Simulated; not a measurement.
# Dielectric response of PbTe (001) films, part 2 of 4

How well do thin rocksalt PbTe (001) films screen a perpendicular field?

Plane-wave DFT, PBEsol, built-in PAW.

So far. Step 2 (Relaxation, 6 atoms, units 3): The gap is 0.81 eV.

## Step 3: Single point on the relaxed film, 6 atoms, units 3

The film was relaxed beforehand; a single point on the relaxed positions gives its levels and potential.

input.yaml reads:

```yaml
crystal:
  lattice:
    - [4.56790981, 0.0, 0.0]
    - [0.0, 4.56790981, 0.0]
    - [0.0, 0.0, 24.46]
  atoms:
    - { symbol: Pb, position: [0.5, 0.5, 0.3741966163] }
    - { symbol: Te, position: [0.0, 0.0, 0.3698297649] }
    - { symbol: Pb, position: [0.0, 0.0, 0.4999999717] }
    - { symbol: Te, position: [0.5, 0.5, 0.500000019] }
    - { symbol: Pb, position: [0.5, 0.5, 0.6258033805] }
    - { symbol: Te, position: [0.0, 0.0, 0.6301702476] }
kpoints:
  mp_grid: { grid: [8, 8, 1] }
hamiltonian:
  xc: pbesol
scf:
  occupations: { method: fermi_dirac, width: 0.03 }
  convergence: { dr2_threshold: 1.0e-09 }
efield:
  axis: 3
  dipole_correction: true
  ramp_position: 0.97
  ramp_width: 0.06
output:
  eigenvalues: true
  write_potential: true
  write_density: true
  volumetric_format: npy
```

Launch:

```bash
$ dft run input.yaml --threads 4 --pin off --max-ram 12288MiB --backend cpu --events-out ev --progress --plain --runs-dir out
```

Numbers of over 12 decimals in the logs are rounded to 6 here.

Output:

```text
[...]
Crystal: 6 atoms, lattice volume = 510.377 Å³
Basis set: ecut = 420 eV, 10001 PW (Γ)
Bands: 54, of which v1, the nominal top of the filled ones, is band 45 counted from 1 (44 counted from 0)
Symmetry: 8 space group operations
k-points: 15 of 64
[...]
SCF iter   1: F=—  HF=-55970.872434 eV  |F-HF|=—  |Δ(HF+E_count)|=         —  Δρ=1.30e-3  dr2=1.91e-2  ethr=1.77e-3  p=-0.000 e·Å  D=-1.45e-7 V/Å  ΔV_dip=0.00 eV  dr2_dipole=3.07e-7  V_vac-E_F(+/−)=4.36/4.36 eV  ⟨swp⟩=11.6  Hψ=4060  notcnv=0  defer=1
[...]
SCF iter  10: F=-55970.867817 eV  HF=-55970.867817 eV  |F-HF|=1.46e-11  |Δ(HF+E_count)|=   4.35e-9  Δρ=1.63e-7  dr2=1.47e-10  ethr=1.11e-12  p=0.000 e·Å  D=1.36e-8 V/Å  ΔV_dip=-0.00 eV  dr2_dipole=8.33e-13  V_vac-E_F(+/−)=4.17/4.17 eV  ⟨swp⟩=10.4  Hψ=2764  notcnv=0
SCF 1 converged in 10 iterations: F = -55970.867817 eV  dr2 = 1.47e-10
[...]
WARN: The output density's exchange-correlation potential varies sharply where the density is thin. Do not read a vacuum level from v_tot or v_xc, or from such a field of the output density. On a cell that repeats whose density bears no net charge and no dipole along the vacuum's axis use v_es (v_loc + v_h of the components); under efield.dipole_correction with no amplitude use v_es + v_field, which holds any externa [...]
SCF converged after 10 iterations
Free energy (F): -55970.867817 eV
[...]
Internal energy: -55970.867817 eV  (E = F + TS)
E sigma→0 (E₀):  -55970.867817 eV
Entropy (-TS):   -0.000000 eV (-0.000 meV/atom)
Fermi energy:    1.032959 eV
Dipole field:    D = -0.000001 V/Å  (p = -0.000002 e·Å, saw-weighted, corrected)
Work function:   Φ+ = 4.1744 eV   Φ− = 4.1743 eV
[...]
--- Band table (eV; the first three rows and the last of 15) ---
  k-point 0: bands = [... 41 lower, -0.8921, -0.8439, -0.8439, -0.1637, 2.6853, 3.1769, 3.9700, 4.7199, ... 5 higher]
  k-point 1: bands = [... 41 lower, -0.8674, -0.7306, -0.5420, -0.2575, 2.6939, 2.9682, 3.9600, 4.1206, ... 5 higher]
  k-point 2: bands = [... 41 lower, -0.6262, -0.4275, -0.4038, 0.0222, 2.4195, 2.7548, 2.7814, 3.0288, ... 5 higher]
  k-point 14: bands = [... 41 lower, -2.3705, -1.5938, -1.3110, 0.2817, 2.1753, 4.3158, 4.3518, 4.3518, ... 5 higher]
```

Wall time 13 s (4 threads of Arm Neoverse V1, shared host); peak memory 1.2 GiB; 50 s of CPU time.

This step gave:

```yaml
dipole_along_the_normal: -2.13e-6 e·Å
```

Running mean over 3.23 Å of the planar mean; the ramp of the sawtooth is left out. The electron's electrostatic potential energy less the Fermi level by z:

z (Å), electron's electrostatic potential energy less the Fermi level (eV) and a bar from the least value:
```
        3       4.17 ##############################
        4       4.17 ##############################
        5       4.17 ##############################
        6       4.04 #############################
        7       2.49 #######################
        8      -0.73 #########
        9      -2.29 ###
       10      -2.69 #
       11      -2.88 
       12      -2.59 #
       13      -2.75 #
       14      -2.84 
       15      -2.42 ##
       16      -1.89 ####
       17       1.06 #################
       18       3.72 ############################
       19       4.14 ##############################
       20       4.17 ##############################
       21       4.17 ##############################
```

The gap is 0.81 eV.

## Step 4: Atoms held, 6 atoms, units 3, field 0.1 V/Å

A sawtooth potential applies the field, turning back in the middle of the vacuum. With the dipole correction the typed value is the field outside the slab. The induced dipole is small, so the SCF threshold is tight.

Edit input.yaml of step 3 so:

```diff
@@ -18,3 +18,3 @@
   occupations: { method: fermi_dirac, width: 0.03 }
-  convergence: { dr2_threshold: 1.0e-09 }
+  convergence: { dr2_threshold: 1.0e-10 }
 efield:
@@ -22,6 +22,6 @@
   dipole_correction: true
-  ramp_position: 0.97
-  ramp_width: 0.06
+  ramp_position: 0.9605
+  ramp_width: 0.079
+  amplitude: 0.1
 output:
-  eigenvalues: true
   write_potential: true
```

Output:

```text
[...]
Crystal: 6 atoms, lattice volume = 510.377 Å³
Basis set: ecut = 420 eV, 10001 PW (Γ)
Bands: 54, of which v1, the nominal top of the filled ones, is band 45 counted from 1 (44 counted from 0)
Symmetry: 8 space group operations
k-points: 15 of 64
[...]
SCF iter  14: F=-55970.873112 eV  HF=-55970.873112 eV  |F-HF|=5.82e-11  |Δ(HF+E_count)|=  6.26e-10  Δρ=6.77e-8  dr2=2.40e-11  ethr=1.00e-12  p=0.106 e·Å  D=3.76e-2 V/Å  ΔV_dip=-0.92 eV  dr2_dipole=4.92e-12  V_vac-E_F(+/−)=4.77/3.51 eV  ⟨swp⟩=10.1  Hψ=2596  notcnv=0
SCF 1 converged in 14 iterations: F = -55970.873112 eV  dr2 = 2.40e-11
[...]
SCF converged after 14 iterations
Free energy (F): -55970.873112 eV
[...]
Internal energy: -55970.873112 eV  (E = F + TS)
E sigma→0 (E₀):  -55970.873112 eV
Entropy (-TS):   -0.000000 eV (-0.000 meV/atom)
Fermi energy:    1.032334 eV
Dipole field:    D = 0.037550 V/Å  (p = 0.105910 e·Å, saw-weighted, corrected)
Work function:   not extracted (applied field tilts the vacuum); planar V_es + V_field profile in the machine report
[...]
--- Band table (eV; the first three rows and the last of 15) ---
  k-point 0: bands = [... 41 lower, -0.8929, -0.8443, -0.8443, -0.1642, 2.6822, 3.1767, 3.9693, 4.6433, ... 5 higher]
  k-point 1: bands = [... 41 lower, -0.8682, -0.7309, -0.5424, -0.2579, 2.6906, 2.9684, 3.9592, 4.1199, ... 5 higher]
  k-point 2: bands = [... 41 lower, -0.6270, -0.4278, -0.4042, 0.0218, 2.4182, 2.7514, 2.7829, 3.0281, ... 5 higher]
  k-point 14: bands = [... 41 lower, -2.3709, -1.5944, -1.3118, 0.2812, 2.1745, 4.3150, 4.3508, 4.3508, ... 5 higher]
```

Wall time 17 s (4 threads); peak memory 1.1 GiB.

This step gave:

| Property | Result |
| --- | --- |
| dipole along the normal | 0.1059 e·Å |

The dipole is 0.106 e·Å, and the gap on the mesh 0.805 eV.

## Step 5: Single point, 6 atoms, units 3, field -0.1 V/Å

Edit input.yaml of step 4 so:

```diff
@@ -24,3 +24,3 @@
   ramp_width: 0.079
-  amplitude: 0.1
+  amplitude: -0.1
 output:
```

Output:

```text
[...]
Crystal: 6 atoms, lattice volume = 510.377 Å³
Basis set: ecut = 420 eV, 10001 PW (Γ)
Bands: 54, of which v1, the nominal top of the filled ones, is band 45 counted from 1 (44 counted from 0)
Symmetry: 8 space group operations
k-points: 15 of 64
[...]
k-point 0: bands = [... 41 lower, -0.8929, -0.8443, -0.8443, -0.1642, 2.6822, 3.1767, 3.9693, 4.6433, ... 5 higher]
  k-point 1: bands = [... 41 lower, -0.8682, -0.7309, -0.5424, -0.2579, 2.6906, 2.9684, 3.9592, 4.1199, ... 5 higher]
  k-point 2: bands = [... 41 lower, -0.6270, -0.4278, -0.4042, 0.0218, 2.4182, 2.7514, 2.7829, 3.0281, ... 5 higher]
  k-point 14: bands = [... 41 lower, -2.3709, -1.5944, -1.3118, 0.2812, 2.1745, 4.3150, 4.3508, 4.3508, ... 5 higher]
[key lines of the parts left out:]
SCF converged after 15 iterations
Free energy (F): -55970.873113 eV
Fermi energy:    1.032334 eV
Dipole field:    D = -0.037550 V/Å  (p = -0.105910 e·Å, saw-weighted, corrected)
```

Elapsed: 17 s, on 4 threads; peak memory 1.1 GiB; 68 s of CPU time.

The dipole is -0.106 e·Å, and the gap on the mesh 0.805 eV.

## Step 6: Response with the atoms held, 6 atoms, units 3

This step: plane-wave DFT, PBEsol, built-in PAW; response to a field along the normal, atoms held.

The two fields give this film's response with the atoms held: the electronic part.

Numbers from this step:

```yaml
equivalent_conductor_thickness_p_eps_0ae: 9.185 Å
distance_between_the_outer_atoms: 6.368 Å
thickness: 9.69 Å
```

Local field over the applied field, running mean. From the potentials at -0.1 and 0.1 V/Å; running mean over 3.23 Å, taken twice. The local field over applied field by z:

z (Å), local field over applied field and a bar:
```
      4.5      0.979 ##############################
      5.0      0.954 #############################
      5.5      0.907 ############################
      6.0      0.839 #########################
      6.5      0.748 #######################
      7.0      0.638 ###################
      7.5      0.515 ###############
      8.0      0.391 ###########
      8.5      0.279 ########
      9.0      0.188 #####
      9.5      0.120 ###
     10.0      0.075 #
     10.5      0.049 
     11.0      0.038 
     11.5      0.035 
     12.0      0.035 
     12.5      0.035 
     13.0      0.036 
     13.5      0.039 
     14.0      0.050 
     14.5      0.077 #
     15.0      0.125 ###
     15.5      0.195 #####
     16.0      0.287 ########
     16.5      0.400 ############
     17.0      0.525 ################
     17.5      0.647 ###################
     18.0      0.756 #######################
     18.5      0.845 ##########################
     19.0      0.912 ############################
     19.5      0.956 #############################
     20.0      0.981 ##############################
```

Electrons, planar mean, per unit field. Induced electron density against z:

| z (Å) | induced electron density (e/Å³ per V/Å) |
| --- | --- |
| 4.5 | 1.7e-5 |
| 5.0 | 4.8e-5 |
| 5.5 | 1.3e-4 |
| 6.0 | 3.4e-4 |
| 6.5 | 8.2e-4 |
| 7.0 | 0.00183 |
| 7.5 | 0.00321 |
| 8.0 | 0.00351 |
| 8.5 | 0.00104 |
| 9.0 | -1.8e-4 |
| 9.5 | 1.8e-5 |
| 10.0 | -1.6e-4 |
| 10.5 | -3.1e-4 |
| 11.0 | 1.0e-4 |
| 11.5 | 5.3e-4 |
| 12.0 | 1.8e-4 |
| 12.5 | -2.0e-4 |
| 13.0 | -5.4e-4 |
| 13.5 | -5.1e-5 |
| 14.0 | 3.2e-4 |
| 14.5 | 1.4e-4 |
| 15.0 | 2.6e-5 |
| 15.5 | 1.3e-4 |
| 16.0 | -0.00124 |
| 16.5 | -0.00357 |
| 17.0 | -0.00311 |
| 17.5 | -0.00173 |
| 18.0 | -7.7e-4 |
| 18.5 | -3.1e-4 |
| 19.0 | -1.2e-4 |
| 19.5 | -4.5e-5 |
| 20.0 | -1.6e-5 |

By hand: between -0.1 and 0.1 V/Å the dipole changes by 0.2118 e·Å, a slope of 1.059 e·Å²/V. A perfect conductor of thickness t has p = ε₀AEt, so t = 180.95 × 1.059 / 20.866 = 9.18 Å (e/ε₀ = 180.95 V·Å, A in Å²).

The induced dipole is that of a conductor 9.18 Å thick.

## Step 7: Field on, atoms free, 6 atoms, field 0.05 V/Å

This step: plane-wave DFT, PBEsol, built-in PAW.

Now the atoms may follow the field. A weak field makes forces of meV/Å to tens of meV/Å, so the force tolerance is set well below the usual one.

Edit input.yaml of step 5 so:

```diff
@@ -22,5 +22,8 @@
   dipole_correction: true
-  ramp_position: 0.9605
-  ramp_width: 0.079
-  amplitude: -0.1
+  ramp_position: 0.97
+  ramp_width: 0.06
+  amplitude: 0.05
+relax:
+  f_tol: 0.0006
+  max_steps: 70
 output:
```

Output:

```text
[...]
Crystal: 6 atoms, lattice volume = 510.377 Å³
Basis set: ecut = 420 eV, 10001 PW (Γ), exchange–correlation on 64×64×360 points (8 copies of the dense FFT grid, shifted against one another)
Bands: 54, of which v1, the nominal top of the filled ones, is band 45 counted from 1 (44 counted from 0)
Symmetry: 8 space group operations
k-points: 15 of 64
[...]
SCF iter  14: F=-55970.869113 eV  HF=-55970.869113 eV  |F-HF|=2.91e-11  |Δ(HF+E_count)|=  2.84e-10  Δρ=6.18e-8  dr2=1.75e-11  ethr=1.00e-12  p=0.053 e·Å  D=1.88e-2 V/Å  ΔV_dip=-0.46 eV  dr2_dipole=3.01e-12  V_vac-E_F(+/−)=4.49/3.83 eV  ⟨swp⟩=6.2  Hψ=4335  notcnv=0
SCF 1 converged in 14 iterations: F = -55970.869113 eV  dr2 = 1.75e-11
[...]
relax step   1: F+E_penalty+E_count = -55970.86911267 eV  Δ(F+E_penalty+E_count) = +0.000e0 eV  max|allowed force component| = 1.413e-2 eV/Å  Δτ_max = 0.0000 Å  (14 SCF iters, accepted)
[...]
SCF iter   9: F=-55970.869173 eV  HF=-55970.869173 eV  |F-HF|=5.82e-11  |Δ(HF+E_count)|=  5.09e-11  Δρ=4.57e-8  dr2=1.74e-11  ethr=1.00e-12  p=0.056 e·Å  D=1.97e-2 V/Å  ΔV_dip=-0.48 eV  dr2_dipole=9.59e-14  V_vac-E_F(+/−)=4.47/3.84 eV  ⟨swp⟩=7.4  Hψ=4238  notcnv=0
SCF 2 converged in 9 iterations: F = -55970.869173 eV  dr2 = 1.74e-11
relax step   2: F+E_penalty+E_count = -55970.86917287 eV  Δ(F+E_penalty+E_count) = -6.020e-5 eV  max|allowed force component| = 6.796e-3 eV/Å  Δτ_max = 0.0036 Å  (9 SCF iters, accepted)
SCF iter   1: F=—  HF=-55970.869046 eV  |F-HF|=—  |Δ(HF+E_count)|=         —  Δρ=1.68e-5  dr2=1.45e-5  ethr=3.23e-7  p=0.056 e·Å  D=1.97e-2 V/Å  ΔV_dip=-0.48 eV  dr2_dipole=4.41e-6  V_vac-E_F(+/−)=4.47/3.84 eV  ⟨swp⟩=2.0  Hψ=1370  notcnv=0  defer=39
[...]
SCF iter   7: F=-55970.869178 eV  HF=-55970.869178 eV  |F-HF|=7.28e-12  |Δ(HF+E_count)|=  7.28e-11  Δρ=9.53e-8  dr2=8.97e-11  ethr=1.00e-12  p=0.056 e·Å  D=1.97e-2 V/Å  ΔV_dip=-0.48 eV  dr2_dipole=4.77e-12  V_vac-E_F(+/−)=4.47/3.84 eV  ⟨swp⟩=6.3  Hψ=4529  notcnv=0
SCF 3 converged in 7 iterations: F = -55970.869178 eV  dr2 = 8.97e-11
relax step   3: F+E_penalty+E_count = -55970.86917770 eV  Δ(F+E_penalty+E_count) = -4.833e-6 eV  max|allowed force component| = 3.654e-4 eV/Å  Δτ_max = 0.0015 Å  (7 SCF iters, accepted)
NSCF: frozen V_eff on 15 k-points
[...]
SCF converged after 7 iterations
Free energy (F): -55970.869178 eV
[...]
Internal energy: -55970.869178 eV  (E = F + TS)
E sigma→0 (E₀):  -55970.869178 eV
Entropy (-TS):   -0.000000 eV (-0.000 meV/atom)
Fermi energy:    1.032762 eV
Dipole field:    D = 0.019701 V/Å  (p = 0.055568 e·Å, saw-weighted, corrected)
Work function:   not extracted (applied field tilts the vacuum); planar V_es + V_field profile in the machine report
[...]
--- Forces (eV/Å), atoms counted from 1 ---
  atom   1  Pb     0.00000000     0.00000000     0.00003651
  atom   2  Te    -0.00000000     0.00000000     0.00005148
  atom   3  Pb    -0.00000000     0.00000000     0.00036530
  atom   4  Te    -0.00000000     0.00000000    -0.00033983
  atom   5  Pb     0.00000000     0.00000000    -0.00008606
  atom   6  Te    -0.00000000     0.00000000    -0.00002802
  max |Σ_I F_I| component: 6.31e-7 eV/Å
--- Band table (eV; the first three rows and the last of 15) ---
  k-point 0: bands = [... 41 lower, -0.8923, -0.8442, -0.8442, -0.1642, 2.6849, 3.1768, 3.9695, 4.7194, ... 5 higher]
  k-point 1: bands = [... 41 lower, -0.8677, -0.7308, -0.5421, -0.2579, 2.6935, 2.9681, 3.9594, 4.1201, ... 5 higher]
  k-point 2: bands = [... 41 lower, -0.6269, -0.4278, -0.4039, 0.0221, 2.4193, 2.7544, 2.7809, 3.0283, ... 5 higher]
  k-point 14: bands = [... 41 lower, -2.3708, -1.5944, -1.3113, 0.2814, 2.1752, 4.3154, 4.3510, 4.3510, ... 5 higher]
--- Relaxed structure (3 steps of the walk, 3 accepted, 0 SCFs on fresh bases) ---
  F+E_penalty+E_count = -55970.86917770 eV   max|allowed force component| = 3.654e-4 eV/Å
  atoms:
    - { symbol: Pb, position: [0.5, 0.5, 0.374342] }
    - { symbol: Te, position: [0, 0.0, 0.369656] }
    - { symbol: Pb, position: [0, 0.0, 0.499995] }
    - { symbol: Te, position: [0.5, 0.5, 0.500077] }
    - { symbol: Pb, position: [0.5, 0.5, 0.625931] }
    - { symbol: Te, position: [0, 0.0, 0.629998] }
```

Wall time 31 s (4 threads); peak memory 1.1 GiB.

No atom moved by 0.005 Å in the relaxation.

This step gave:

```yaml
dipole_along_the_normal: 0.05557 e·Å
```

The relaxation took 3 steps and lowered the energy by 6.5e-5 eV; the largest force on the free atoms ends at 3.6e-4 eV/Å.

The dipole is 0.0556 e·Å, and the gap on the mesh 0.806 eV.

## Step 8: Field on, atoms free, 6 atoms, field -0.05 V/Å

The opposite sign, again from the field-free geometry; the difference of the two cancels what relaxes without a field.

Edit input.yaml of step 7 so:

```diff
@@ -24,3 +24,3 @@
   ramp_width: 0.06
-  amplitude: 0.05
+  amplitude: -0.05
 relax:
```

Output:

```text
[...]
Crystal: 6 atoms, lattice volume = 510.377 Å³
Basis set: ecut = 420 eV, 10001 PW (Γ), exchange–correlation on 64×64×360 points (8 copies of the dense FFT grid, shifted against one another)
Bands: 54, of which v1, the nominal top of the filled ones, is band 45 counted from 1 (44 counted from 0)
Symmetry: 8 space group operations
k-points: 15 of 64
[...]
--- Relaxed structure (3 steps of the walk, 3 accepted, 0 SCFs on fresh bases) ---
  F+E_penalty+E_count = -55970.86917770 eV   max|allowed force component| = 3.649e-4 eV/Å
  atoms:
    - { symbol: Pb, position: [0.5, 0.5, 0.374069] }
    - { symbol: Te, position: [0, 0.0, 0.370002] }
    - { symbol: Pb, position: [0, 0.0, 0.500005] }
    - { symbol: Te, position: [0.5, 0.5, 0.499923] }
    - { symbol: Pb, position: [0.5, 0.5, 0.625658] }
    - { symbol: Te, position: [0, 0.0, 0.630344] }
[key lines of the parts left out:]
SCF converged after 7 iterations
Free energy (F): -55970.869178 eV
Fermi energy:    1.032762 eV
Dipole field:    D = -0.019701 V/Å  (p = -0.055567 e·Å, saw-weighted, corrected)
```

Elapsed: 31 s, on 4 threads; peak memory 1.1 GiB; 2 min of CPU time.

Hardly anything moved in the relaxation; the energy changed by under 0.2 meV an atom.

The relaxation took 3 steps and lowered the energy by 6.5e-5 eV; the largest force on the free atoms ends at 3.6e-4 eV/Å.

The dipole is -0.0556 e·Å, and the gap on the mesh 0.806 eV.

## Step 9: Response with the atoms relaxed, 6 atoms, units 3

This step: plane-wave DFT, PBEsol, built-in PAW; response to a field along the normal, atoms relaxed.

The two relaxed runs give the static response.

Numbers from this step:

```yaml
equivalent_conductor_thickness_p_eps_0ae: 9.638 Å
```

Local field over the applied field, running mean. From the potentials at -0.05 and 0.05 V/Å; running mean over 3.23 Å, taken twice. The local field over applied field by z:

| z (Å) | local field over applied field |
| --- | --- |
| 4.5 | 0.975 |
| 5.0 | 0.940 |
| 5.5 | 0.916 |
| 6.0 | 0.853 |
| 6.5 | 0.736 |
| 7.0 | 0.613 |
| 7.5 | 0.484 |
| 8.0 | 0.367 |
| 8.5 | 0.241 |
| 9.0 | 0.0853 |
| 9.5 | 0.0526 |
| 10.0 | 0.0298 |
| 10.5 | 0.00935 |
| 11.0 | 0.00239 |
| 11.5 | -0.0110 |
| 12.0 | 0.0458 |
| 12.5 | 0.0409 |
| 13.0 | -0.0116 |
| 13.5 | 0.00304 |
| 14.0 | 0.0101 |
| 14.5 | 0.0324 |
| 15.0 | 0.0529 |
| 15.5 | 0.0929 |
| 16.0 | 0.254 |
| 16.5 | 0.375 |
| 17.0 | 0.494 |
| 17.5 | 0.623 |
| 18.0 | 0.745 |
| 18.5 | 0.861 |
| 19.0 | 0.918 |
| 19.5 | 0.943 |
| 20.0 | 0.977 |

The induced dipole is that of a conductor 9.64 Å thick.

[end of part 2 of 4]

[Logs are printed without paths, hosts, clocks, repeated set-up lines and the standing remarks that a program may print on its own settings, such as how far it seeks lower states.]

[Hosts, paths, dates, database ids (printed as entryN), source tags and the programs' standing remarks are cut or masked in the printed files.]

[Maps of the electrostatic potential energy from the program leave out the sawtooth potential of an applied field or a dipole correction, so their vacuum need not be flat; planar profiles and work functions include it.]
